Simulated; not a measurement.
# F-GaN-H chair monolayer in a perpendicular field, part 2 of 4

Aim: how the F-GaN-H chair monolayer screens a field along its normal, and what the field does to its bands. A positive field points along +c.

Plane-wave DFT, PBE-D3(BJ), built-in PAW (the session's first sound run).

So far, gap on the k-mesh (eV): step 2 (relaxing the slab) 2.34.

### 3. Single point, field 0, start network

A sawtooth potential applies the field, turning back in the middle of the vacuum. With the dipole correction the typed value is the field outside the slab. The induced dipole is small, so the SCF threshold is tight.

The cell differs from the one that the last finished run ended in (c 37.953 → 21.429 Å).

input.yaml reads:

```yaml
crystal:
  lattice:
    - [3.247492291, 0.0, 0.0]
    - [-1.6237461455, 2.8124108226, 0.0]
    - [0.0, 0.0, 21.4285327342]
  atoms:
    - { symbol: H, position: [0.6666666667, 0.3333333333, 0.4200007584] }
    - { symbol: "N", position: [0.6666666667, 0.3333333333, 0.4678628101] }
    - { symbol: Ga, position: [0.3333333333, 0.6666666667, 0.4991230554] }
    - { symbol: F, position: [0.3333333333, 0.6666666667, 0.5799992416] }
kpoints:
  mp_grid: { grid: [18, 18, 1] }
  band_path:
    path: [[0, 0, 0], [0.5, 0, 0], [0.33333333, 0.33333333, 0], [0, 0, 0]]
    npoints: 16
hamiltonian:
  xc: pbe
  dispersion: d3bj
scf:
  occupations: { method: fermi_dirac, width: 0.02585 }
  convergence: { dr2_threshold: 1.0e-10 }
efield:
  axis: 3
  dipole_correction: true
  ramp_position: 0.97
  ramp_width: 0.06
  amplitude: 0
output:
  dos: { projected: true, e_range: [-6, 5] }
  bader: true
  write_potential: true
  write_density: true
  volumetric_format: npy
  elf: true
```

Command:

```console
$ dft run input.yaml --threads 2 --pin off --max-ram 3072MiB --backend cpu --events-out ev --progress --plain --runs-dir out
```

Numbers of over 12 decimals in the logs are rounded to 6 here.

Log:

```text
[...]
Crystal: 4 atoms, lattice volume = 195.713 Å³
Basis set: ecut = 420 eV, 3875 PW (Γ)
Bands: 17, of which v1, the nominal top of the filled ones, is band 13 counted from 1 (12 counted from 0)
Symmetry: 6 space group operations
[...]
k-points: 37 of 324 (time reversal used)
[...]
SCF iter   1: F=—  HF=-4992.715569 eV  |F-HF|=—  |Δ(HF+E_count)|=         —  Δρ=1.47e-3  dr2=5.95e-3  ethr=1.77e-3  p=-0.334 e·Å  D=-3.09e-1 V/Å  ΔV_dip=6.62 eV  dr2_dipole=7.05e-4  V_vac-E_F(+/−)=9.57/2.96 eV  ⟨swp⟩=7.4  Hψ=3978  notcnv=0
efield: sawtooth ramp at fractional position 0.9700 (set: `efield.ramp_position`, or a place that a band, a saddle search or an elastic batch's reference lends), width 0.0600; the density the first Hamiltonian is built on has a dipole p = -0.334 e·Å; the dipole correction subtracts the counter field D = -3.09e-1 V/Å, which shifts the + side's vacuum level by +6.62 eV against the − side's; the planar-averaged density in the ramp window peaks in size at 1.2e-5 e/Å³
[...]
SCF iter   2: F=—  HF=-4992.717395 eV  |F-HF|=—  |Δ(HF+E_count)|=   1.83e-3  Δρ=7.84e-4  dr2=1.45e-3  ethr=2.29e-5  p=-0.353 e·Å  D=-3.27e-1 V/Å  ΔV_dip=7.00 eV  dr2_dipole=5.87e-5  V_vac-E_F(+/−)=9.71/2.70 eV  ⟨swp⟩=2.6  Hψ=1351  notcnv=0
[...]
SCF iter  10: F=-4992.717946 eV  HF=-4992.717946 eV  |F-HF|=2.64e-11  |Δ(HF+E_count)|=  6.37e-12  Δρ=9.97e-8  dr2=1.08e-11  ethr=1.00e-12  p=-0.367 e·Å  D=-3.39e-1 V/Å  ΔV_dip=7.27 eV  dr2_dipole=8.11e-14  V_vac-E_F(+/−)=9.79/2.52 eV  ⟨swp⟩=4.4  Hψ=2086  notcnv=0
SCF 1 converged in 10 iterations: F = -4992.717946 eV  dr2 = 1.08e-11
[...]
NSCF: frozen V_eff on 49 k-points
efield: sawtooth ramp at fractional position 0.9700 (kept from the solve that this one continues, or follows in the run), width 0.0600; the density the first Hamiltonian is built on has a dipole p = -0.367 e·Å; the dipole correction subtracts the counter field D = -3.39e-1 V/Å, which shifts the + side's vacuum level by +7.27 eV against the − side's; the planar-averaged density in the ramp window peaks in size at 6.6e-6 e/Å³
[...]
SCF converged after 10 iterations
Free energy (F): -4992.717946 eV
[...]
Internal energy: -4992.717946 eV  (E = F + TS)
E sigma→0 (E₀):  -4992.717946 eV
Fermi energy:    -3.711604 eV
Dipole field:    D = -0.339441 V/Å  (p = -0.367132 e·Å, saw-weighted, corrected)
Work function:   Φ+ = 9.7925 eV   Φ− = 2.5188 eV
Levels:          The Fermi level and band energies are counted from a zero that moves with the ramp; work functions are not
[...]
--- Band table (eV; the first three rows and the last of 37) ---
  k-point 0: bands = [... 9 lower, -5.5765, -5.5765, -4.9148, -4.9148, -2.5759, -1.0589, -0.2339, 1.2890]
  k-point 1: bands = [... 9 lower, -5.7275, -5.6156, -4.9998, -4.9219, -2.4426, -0.9631, -0.1563, 1.3450]
  k-point 2: bands = [... 9 lower, -6.1180, -5.7265, -5.1548, -4.9410, -2.1394, -0.7014, 0.0729, 1.5075]
  k-point 36: bands = [... 9 lower, -8.5991, -6.6476, -5.6574, -5.5975, 2.7358, 3.0101, 3.0192, 3.1368]
--- Bader charges: 4 sites ---
  site symbol  charge [e]  shift [e]
     0      H      0.3176     0.0039
     1      N     -1.3751     0.0116
     2     Ga      1.7051     0.0132
     3      F     -0.6477     0.0055
  estimated error of the sums over rays = 4.3e-4 e
```

It took 38 s on 2 threads of Arm Neoverse V1, shared host; peak memory 0.47 GiB.

Numbers from this step:

| Property | Result |
| --- | --- |
| gap on the k-mesh | 2.339 eV |
| dipole along the normal | -0.3671 e·Å |
| gap along the path | 2.339 eV |
| smallest direct gap along the path | 2.339 eV |
| step between the vacuum levels | 7.274 eV |
| ionisation energy, upper face | 11.00 eV |
| electron affinity, upper face | 8.657 eV |
| ionisation energy, lower face | 3.722 eV |
| gap, the smaller of path and mesh | 2.339 eV |

Running mean over a fixed 2.5 Å (it still follows the layers) of the planar mean; the ramp of the sawtooth is left out. The electron's electrostatic potential energy less the Fermi level by z:

z (Å), electron's electrostatic potential energy less the Fermi level (eV) and a bar from the least value:
```
     2.98       2.52 ###############
     3.42       2.52 ###############
     3.87       2.52 ###############
     4.17       2.52 ###############
     4.61       2.52 ###############
     5.06       2.52 ###############
     5.51       2.52 ###############
     5.95       2.52 ###############
     6.25       2.51 ###############
     6.70       2.50 ###############
     7.14       2.46 ###############
     7.59       2.25 ###############
     8.04       1.82 ##############
     8.48       1.08 ############
     8.78      -0.18 ##########
     9.23      -2.45 #####
     9.67      -4.12 ##
    10.12      -5.04 
    10.57      -4.75 #
    10.86      -4.38 #
    11.31      -2.92 ####
    11.76      -0.24 ##########
    12.20       2.62 ###############
    12.65       5.02 ####################
    12.95       6.05 ######################
    13.39       7.29 #########################
    13.84       8.75 ############################
    14.29       9.64 ##############################
    14.73       9.77 ##############################
    15.18       9.79 ##############################
    15.48       9.79 ##############################
    15.92       9.79 ##############################
    16.37       9.79 ##############################
    16.82       9.79 ##############################
    17.26       9.79 ##############################
    17.56       9.79 ##############################
    18.01       9.79 ##############################
    18.45       9.79 ##############################
```

The density of states has structure finer than the step of the table below, so its rows give means over 0.25 eV, whole bins alone (the curve runs from -6 to 3.13 eV). Peaks (eV: height): -2.940: 20.8, -2.030: 8.89, -1.400: 9.07.

Density of states against energy, zero at the Fermi level of the run, which the smearing sets inside the gap; means over each step:

energy (eV), density of states (states/eV a cell) and a bar:
```
    -5.75        1.0 #####
    -5.50        0.7 ###
    -5.25        0.6 ###
    -5.00        0.5 ##
    -4.75        0.7 ###
    -4.50        0.7 ###
    -4.25        0.8 ###
    -4.00        0.8 ####
    -3.75        0.9 ####
    -3.50        1.1 #####
    -3.25        1.5 #######
    -3.00        6.7 ##############################
    -2.75        2.8 #############
    -2.50        1.1 #####
    -2.25        2.3 ##########
    -2.00        4.9 ######################
    -1.75        2.7 ############
    -1.50        5.0 ######################
    -1.25        2.7 ############
    -1.00        0.0 
    -0.75        0.0 
    -0.50        0.0 
    -0.25        0.0 
     0.00        0.0 
     0.25        0.0 
     0.50        0.0 
     0.75        0.0 
     1.00        0.0 
     1.25        0.2 #
     1.50        0.2 #
     1.75        0.3 #
     2.00        0.3 ##
     2.25        0.4 ##
     2.50        0.4 ##
     2.75        0.6 ###
     3.00        0.7 ###
```

Projected DOS per atom over height of the atomic layer and energy from the Fermi level. Layers: H N Ga F from below.

Values in states/eV, 22 rows by 4 columns, each cell a mean:
```
0.08 0.11 0.12 0.01
0.07 0.09 0.08 0.01
0.06 0.08 0.06 0.01
0.05 0.07 0.06 0.01
0.03 0.04 0.04 0.01
0.00 0.00 0.00 0.00
0.00 0.00 0.00 0.00
0.00 0.00 0.00 0.00
0.00 0.00 0.00 0.00
0.00 0.00 0.00 0.00
0.00 0.38 0.03 1.96
0.00 0.28 0.06 3.20
0.01 0.66 0.17 3.34
0.00 0.68 0.14 0.32
0.04 1.40 0.57 3.19
0.02 0.75 0.24 0.52
0.01 0.58 0.20 0.14
0.01 0.51 0.18 0.07
0.01 0.48 0.18 0.05
0.02 0.36 0.13 0.02
0.03 0.44 0.15 0.02
0.13 0.88 0.27 0.03
```
Columns: height of the atomic layer (Å) from 9 to 12.4 (not evenly spaced); rows upwards: energy from the Fermi level (eV) from -5.96 to 3.13.

Electronic bands along the path, in eV, zero at the Fermi level of the run, which the smearing sets inside the gap:

| point | band 10 | band 11 | band 12 | band 13 | band 14 | band 15 | band 16 | band 17 |
| --- | --- | --- | --- | --- | --- | --- | --- | --- |
| Γ | -1.86 | -1.86 | -1.20 | -1.20 | 1.14 | 2.65 | 3.48 | 5.00 |
| halfway | -2.89 | -2.48 | -1.85 | -1.31 | 2.58 | 4.07 | 4.75 | 5.96 |
| M | -3.02 | -3.01 | -2.25 | -1.40 | 4.36 | 5.35 | 6.16 | 6.98 |
| halfway | -3.97 | -2.94 | -2.13 | -1.61 | 5.30 | 5.71 | 6.55 | 7.20 |
| K | -4.89 | -2.94 | -1.95 | -1.89 | 6.45 | 6.72 | 6.73 | 6.85 |
| halfway | -3.12 | -2.79 | -1.83 | -1.44 | 2.99 | 4.52 | 5.18 | 6.23 |
| Γ | -1.86 | -1.86 | -1.20 | -1.20 | 1.14 | 2.65 | 3.48 | 5.00 |

The electronic bands as a text plot (rows in eV, shown from -7.5 to 5.0 only):

```
    4.7 |+       ++++++++      +++             +   ++++++       +
    4.2 |      ++  ++    ++++++                 +     +  +++
    3.7 |++++++ +++     +                        ++    +++  +++++
    3.2 |    +++     +++                           +++    +++
    2.7 |++++      ++                                 +      ++++
    2.1 |       +++                                    +++
    1.6 |   ++++                                          +++
    1.1 |+++                                                 ++++
    0.6 |
    0.1 |
   -0.5 |
   -1.0 |******                                             *****
   -1.5 |  ***************************       ******************
   -2.0 |********  ***********************************    *******
   -2.5 |    ***********                            *********
   -3.1 |******  **************************************** *******
   -3.6 |      **               ***              ***     *
   -4.1 |        **                **          **     ***
   -4.6 |          **                **********     **
   -5.2 |            *                           ***
   -5.7 |             ****                  *****
   -6.2 |                 ******************
   -6.7 |               ***************     *******
   -7.2 |***************                           **************
         Γ                   M           K                      Γ
```

ELF in the ca plane at fractional y = 0.333, with atoms of H and N within 0.2 Å of it. It is the smooth field of the valence electrons, not physical close to the nuclei.

Ten even steps from '0' (0.00) to '9' (0.99), each cell a mean:
```
00000000000000002455677520011100000000000000
00000000000000036898757740000000000000000000
00000000000000137999724740000000000000000000
00000000000000026898767740000000000000000000
00000000000000002344577520012100000000000000
00000000000000000001232211245420000000000000
00000000000000000000111111356531000000000000
00000000000000000001233211245420000000000000
```
Columns run along c (16.0 Å, from fractional 0.11 to 0.86 of the cell), rows up along a (3.2 Å). Atoms in or near the plane, at fractional coordinates: H at (0.42, 0.67), N at (0.47, 0.67).

Valence density in the ca plane at fractional y = 0.333, with atoms of H and N within 0.2 Å of it. It is the smooth field of the valence electrons, not physical close to the nuclei.

Ten steps, logarithmic in the rise over the least value, from '0' (0.0 e/Å³) to '9' (3.6 e/Å³), each cell a mean:
```
00000000000001235676532222100000000000000000
00000000000001467898632110000000000000000000
00000000000002588999741100000000000000000000
00000000000001467898632111000000000000000000
00000000000000234566532222100000000000000000
00000000000000012345443344210000000000000000
00000000000000012344543444310000000000000000
00000000000000012345433333210000000000000000
```
Columns run along c (16.0 Å, from fractional 0.17 to 0.91 of the cell), rows up along a (3.2 Å). Atoms in or near the plane, at fractional coordinates: H at (0.42, 0.67), N at (0.47, 0.67).

Electrostatic potential energy in the ca plane at fractional y = 0.333, with atoms of H and N within 0.2 Å of it. With pseudopotentials it is smooth inside the atoms' cores, unlike the true potential.

Ten even steps from '0' (-27 eV) to '9' (5 eV), each cell a mean:
```
99888888888888888888777556778999999999999999
99888888888888888887432003788999999999999999
99888888888888888876000001788999999999999999
99888888888888888887542004788999999999999999
99888888888888888888777656778999999999999999
99888888888888888888888765568899999999999999
99888888888888888888888754468899999999999999
99888888888888888888888765578999999999999999
```
Columns run along c (16.0 Å, from fractional 0.07 to 0.82 of the cell; values clipped at the 3rd and 97th percentile), rows up along a (3.2 Å). Atoms in or near the plane, at fractional coordinates: H at (0.42, 0.67), N at (0.47, 0.67).

The gap is 2.34 eV, with the valence edge 11.00 eV and the conduction edge 8.66 eV under the upper vacuum level.

### 4. Single point, field 0.03 V/Å

Edit input.yaml of step 3 so:

```diff
@@ -26,6 +26,4 @@
   ramp_width: 0.06
-  amplitude: 0
+  amplitude: 0.03
 output:
-  dos: { projected: true, e_range: [-6, 5] }
-  bader: true
   write_potential: true
@@ -33,2 +31 @@
   volumetric_format: npy
-  elf: true
```

Log:

```text
[...]
Crystal: 4 atoms, lattice volume = 195.713 Å³
Basis set: ecut = 420 eV, 3875 PW (Γ)
Bands: 17, of which v1, the nominal top of the filled ones, is band 13 counted from 1 (12 counted from 0)
Symmetry: 6 space group operations
[...]
k-points: 37 of 324 (time reversal used)
[...]
--- Band table (eV; the first three rows and the last of 37) ---
  k-point 0: bands = [... 9 lower, -5.5773, -5.5773, -4.9091, -4.9091, -2.6091, -1.1605, -0.3486, 1.1725]
  k-point 1: bands = [... 9 lower, -5.7297, -5.6167, -4.9924, -4.9159, -2.4781, -1.0670, -0.2666, 1.2292]
  k-point 2: bands = [... 9 lower, -6.1201, -5.7282, -5.1455, -4.9343, -2.1802, -0.8123, -0.0254, 1.3939]
  k-point 36: bands = [... 9 lower, -8.6034, -6.6391, -5.6466, -5.5876, 2.7037, 2.9946, 2.9946, 3.1316]
[key lines of the parts left out:]
SCF converged after 13 iterations
Free energy (F): -4992.707009 eV
Fermi energy:    -3.724980 eV
Dipole field:    D = -0.334712 V/Å  (p = -0.362017 e·Å, saw-weighted, corrected)
```

Run time: 14 s. Hardware: 2 threads; peak memory 0.45 GiB.

The dipole is -0.362 e·Å, 0.00511 e·Å from its value without field, and the gap 2.300 eV.

### 5. Single point, field -0.03 V/Å

Edit input.yaml of step 4 so:

```diff
@@ -26,3 +26,3 @@
   ramp_width: 0.06
-  amplitude: 0.03
+  amplitude: -0.03
 output:
```

Log:

```text
[...]
Crystal: 4 atoms, lattice volume = 195.713 Å³
Basis set: ecut = 420 eV, 3875 PW (Γ)
Bands: 17, of which v1, the nominal top of the filled ones, is band 13 counted from 1 (12 counted from 0)
Symmetry: 6 space group operations
[...]
k-points: 37 of 324 (time reversal used)
[...]
--- Band table (eV; the first three rows and the last of 37) ---
  k-point 0: bands = [... 9 lower, -5.5759, -5.5759, -4.9205, -4.9205, -2.5440, -0.9656, -0.1135, 1.4066]
  k-point 1: bands = [... 9 lower, -5.7255, -5.6148, -5.0071, -4.9279, -2.4085, -0.8680, -0.0399, 1.4621]
  k-point 2: bands = [... 9 lower, -6.1159, -5.7250, -5.1642, -4.9477, -2.1003, -0.6000, 0.1781, 1.6227]
  k-point 36: bands = [... 9 lower, -8.5948, -6.6561, -5.6683, -5.6076, 2.7675, 3.0247, 3.0419, 3.1432]
[key lines of the parts left out:]
SCF converged after 13 iterations
Free energy (F): -4992.729036 eV
Fermi energy:    -3.698861 eV
Dipole field:    D = -0.344161 V/Å  (p = -0.372237 e·Å, saw-weighted, corrected)
```

Run time: 15 s. Hardware: 2 threads; peak memory 0.45 GiB.

The dipole is -0.372 e·Å, -0.00510 e·Å from its value without field, and the gap 2.377 eV.

### 6. Atoms held, field 0.15 V/Å

Edit input.yaml of step 5 so:

```diff
@@ -24,5 +24,5 @@
   dipole_correction: true
-  ramp_position: 0.97
-  ramp_width: 0.06
-  amplitude: -0.03
+  ramp_position: 0.9193
+  ramp_width: 0.1736
+  amplitude: 0.15
 output:
```

Log:

```text
[...]
Crystal: 4 atoms, lattice volume = 195.713 Å³
Basis set: ecut = 420 eV, 3875 PW (Γ)
Bands: 17, of which v1, the nominal top of the filled ones, is band 13 counted from 1 (12 counted from 0)
Symmetry: 6 space group operations
[...]
k-points: 37 of 324 (time reversal used)
[...]
--- Band table (eV; the first three rows and the last of 37) ---
  k-point 0: bands = [... 9 lower, -5.6440, -5.6440, -4.9460, -4.9460, -2.8180, -1.5742, -0.5878, 1.0987]
  k-point 1: bands = [... 9 lower, -5.8012, -5.6844, -5.0237, -4.9519, -2.6973, -1.4804, -0.4952, 1.1554]
  k-point 2: bands = [... 9 lower, -6.1897, -5.7980, -5.1698, -4.9679, -2.4219, -1.2283, -0.2280, 1.3192]
  k-point 36: bands = [... 9 lower, -8.6824, -6.6670, -5.6654, -5.6095, 2.5099, 2.8236, 2.8623, 3.0555]
[key lines of the parts left out:]
SCF converged after 12 iterations
Free energy (F): -4992.664799 eV
Fermi energy:    -3.846687 eV
Dipole field:    D = -0.315699 V/Å  (p = -0.341453 e·Å, saw-weighted, corrected)
```

Wall time 15 s (2 threads); peak memory 0.45 GiB; 30 s of CPU time.

The dipole is -0.341 e·Å, 0.0257 e·Å from its value without field, and the gap 2.128 eV.

### 7. Single point, field 0.25 V/Å

Edit input.yaml of step 6 so:

```diff
@@ -26,3 +26,3 @@
   ramp_width: 0.1736
-  amplitude: 0.15
+  amplitude: 0.25
 output:
```

Log:

```text
[...]
Crystal: 4 atoms, lattice volume = 195.713 Å³
Basis set: ecut = 420 eV, 3875 PW (Γ)
Bands: 17, of which v1, the nominal top of the filled ones, is band 13 counted from 1 (12 counted from 0)
Symmetry: 6 space group operations
[...]
k-points: 37 of 324 (time reversal used)
[...]
--- Band table (eV; the first three rows and the last of 37) ---
  k-point 0: bands = [... 9 lower, -5.6628, -5.6628, -4.9365, -4.9365, -2.9806, -1.9720, -0.8608, 0.7781]
  k-point 1: bands = [... 9 lower, -5.8231, -5.7038, -5.0101, -4.9417, -2.8711, -1.8802, -0.7564, 0.8376]
  k-point 2: bands = [... 9 lower, -6.2082, -5.8189, -5.1514, -4.9561, -2.6181, -1.6362, -0.4626, 1.0098]
  k-point 36: bands = [... 9 lower, -8.7095, -6.6518, -5.6429, -5.5893, 2.3813, 2.7089, 2.7766, 3.0337]
[key lines of the parts left out:]
SCF converged after 12 iterations
Free energy (F): -4992.631516 eV
Fermi energy:    -3.922527 eV
Dipole field:    D = -0.299723 V/Å  (p = -0.324174 e·Å, saw-weighted, corrected)
```

Elapsed: 15 s, on 2 threads; peak memory 0.45 GiB.

The dipole is -0.324 e·Å, 0.0430 e·Å from its value without field, and the gap 1.956 eV.

### 8. Atoms held, field -0.25 V/Å

Edit input.yaml of step 7 so:

```diff
@@ -26,4 +26,6 @@
   ramp_width: 0.1736
-  amplitude: 0.25
+  amplitude: -0.25
 output:
+  dos: { projected: true, e_range: [-6, 5] }
+  bader: true
   write_potential: true
@@ -31 +33,2 @@
   volumetric_format: npy
+  elf: true
```

Log:

```text
[...]
Crystal: 4 atoms, lattice volume = 195.713 Å³
Basis set: ecut = 420 eV, 3875 PW (Γ)
Bands: 17, of which v1, the nominal top of the filled ones, is band 13 counted from 1 (12 counted from 0)
Symmetry: 6 space group operations
[...]
k-points: 37 of 324 (time reversal used)
[...]
k-point 2: bands = [... 9 lower, -6.1191, -5.7377, -5.2509, -5.0113, -1.8695, -0.1071, 1.1243, 2.4255]
  k-point 36: bands = [... 9 lower, -8.5825, -6.7378, -5.7678, -5.7009, 2.9720, 3.0937, 3.1035, 3.2467]
--- Bader charges: 4 sites ---
  site symbol  charge [e]  shift [e]
     0      H      0.3275     0.0038
     1      N     -1.3784     0.0116
     2     Ga      1.7061     0.0132
     3      F     -0.6552     0.0054
  estimated error of the sums over rays = 4.2e-4 e
[key lines of the parts left out:]
SCF converged after 13 iterations
Free energy (F): -4992.815026 eV
Fermi energy:    -3.636476 eV
Dipole field:    D = -0.378530 V/Å  (p = -0.409410 e·Å, saw-weighted, corrected)
```

Wall time 40 s (2 threads); peak memory 0.46 GiB.

The dipole is -0.409 e·Å, -0.0423 e·Å from its value without field, and the gap 2.616 eV.

(Part 2 of 4 ends here.)

[Logs are printed without paths, hosts, clocks, repeated set-up lines and the standing remarks that a program may print on its own settings, such as how far it seeks lower states.]

[Hosts, paths, dates, database ids (printed as entryN), source tags and the programs' standing remarks are cut or masked in the printed files.]

[Maps of the electrostatic potential energy from the program leave out the sawtooth potential of an applied field or a dipole correction, so their vacuum need not be flat; planar profiles and work functions include it.]

[The density of states shown here was stored with 400 of the rows of the run's finer table, so its peaks can read low, often by over a quarter, or be missed, and its means over a window can be off by a tenth or more.]
